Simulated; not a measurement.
Computed results, one entry a study.

```
! title: SnH (built on the sites of a database entry of ZrH): from the cell to its phonons
! method: DFT LDA, scalar-relativistic, plane waves, norm-conserving pseudopotentials
! program: unnamed code
! settings of one run: cutoff 1006.82 eV, 12×12×8 k-mesh, 2×2×2 q-mesh, Methfessel-Paxton occupations, smearing width 0.2 eV
! cost: 5 runs, 6.6 min in all on 8 threads of AMD EPYC 7R43, shared host (the runs of this entry)
! notes: The structure was built from a prototype and need not be the compound’s stable phase. The program’s warnings: phonon interpolation lacks quadrupole term and vibrations at or below zero. With no gap, or one that is small against the smearing, the frequencies hang on the k mesh and the smearing, most of all near Kohn anomalies. Spin-orbit coupling is left out, which can matter for the heavy elements here. The starting cell was built on a prototype and not taken from a measurement, so the phase need not exist. The q mesh stands for a supercell only 6.4 Å across, so branches between the solved wavevectors are rough. [rest of the remark cut]
! space group after relaxation (within 0.01 Å): P4_2/mmc
! volume per atom: 15.8 Å³
! electronic character: no gap on this mesh
! highest optical mode at the zone centre (no LO-TO term): 503 cm⁻¹
! lowest optical zone-centre mode: -21.8 cm⁻¹
! lowest mode on the q mesh (acoustic modes at Γ apart): -1087 cm⁻¹
! highest frequency on the path or at a solved wavevector: 766 cm⁻¹
! imaginary modes on the 2×2×2 q mesh: yes
CELL_PARAMETERS angstrom
3.20443 0.00000 0.00000
0.00000 3.20443 0.00000
0.00000 0.00000 6.15313
ATOMIC_POSITIONS crystal
Sn 0.00000 0.50000 0.00000
Sn 0.50000 0.00000 0.50000
H 0.00000 0.00000 0.75000
H 0.00000 0.00000 0.25000
```

[Logs are printed without paths, hosts, clocks, repeated set-up lines and the standing remarks that a program may print on its own settings, such as how far it seeks lower states.]

[Hosts, paths, dates, database ids (printed as entryN), source tags and the programs' standing remarks are cut or masked in the printed files.]
